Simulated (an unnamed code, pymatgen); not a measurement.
**Powder indexing, worked**

The list is the powder pattern of one crystalline phase, taken with neutrons of λ = 1.494 Å (absorption by B left out). Its formula is TiB6.

Simulated with pymatgen: kinematic powder neutron diffraction, constant wavelength, bound coherent scattering lengths of natural elements, Lorentz factor 1/(sin² θ cos θ), nuclear scattering alone; no thermal factor. Listed are all lines between 10° and 90°, the first 12.

2θ in degrees (relative intensity): 21.237 (100), 37.224 (4.7), 43.251 (5.1), 48.665 (0.9), 53.662 (57), 62.824 (6.0), 67.119 (65), 71.282 (17), 75.345 (3.0), 79.333 (26), 83.270 (19), 87.176 (7.2)

Q: What are the crystal system, the lattice parameters and the possible space groups?

Take 1/d² = (2 sin θ/λ)² for each line. The values are whole multiples N of one number, 0.060849 Å⁻², so the metric is cubic with N = h² + k² + l².

| 2θ (°) | 1/d² (Å⁻²) | N | hkl | a = d√N (Å) |
| --- | --- | --- | --- | --- |
| 21.237 | 0.06085 | 1 | 100 | 4.0539 |
| 37.224 | 0.18254 | 3 | 111 | 4.0539 |
| 43.251 | 0.24340 | 4 | 200 | 4.0539 |
| 48.665 | 0.30424 | 5 | 210 | 4.0539 |
| 53.662 | 0.36509 | 6 | 211 | 4.0539 |
| 62.824 | 0.48680 | 8 | 220 | 4.0539 |
| 67.119 | 0.54764 | 9 | 221, 300 | 4.0539 |
| 71.282 | 0.60849 | 10 | 310 | 4.0539 |
| 75.345 | 0.66935 | 11 | 311 | 4.0539 |
| 79.333 | 0.73018 | 12 | 222 | 4.0539 |
| 83.270 | 0.79103 | 13 | 320 | 4.0539 |
| 87.176 | 0.85190 | 14 | 321 | 4.0539 |

Cell: a = 4.0539 Å; volume 66.6 Å³.

In the true structure no condition holds for general hkl: the lattice is primitive. The space group sets no further condition on zones or rows. Absences alone leave P23, Pm-3, P432, P-43m and Pm-3m; intensities must choose among them.

In the model, 1 formula unit of TiB6 fills the cell, 9.5 Å³ a site, density 2.81 g/cm³.

Structure used (TiB6, Pm-3m (no. 221)):

| site | atom | x | y | z |
| --- | --- | --- | --- | --- |
| 1a | Ti | 0 | 0 | 0 |
| 6f | B | 1/2 | 1/2 | 0.8020 |

A made-up structure: cell and coordinates come from a PBE relaxation of a made-up starting structure.

What the underlying runs cost (TiB6), all on 4 threads of AMD EPYC 9B45 (Zen 5), shared host:

| program | run | level | atoms | k-mesh | cutoff | wall time |
| --- | --- | --- | --- | --- | --- | --- |
| pymatgen | neutron powder pattern | – | – | – | – | 0.76 s |
| unnamed code | cell relaxation | PBE | 7 | 6×6×6 | 420 eV | 1.8 s |

[A formula made up here can match a known compound.]
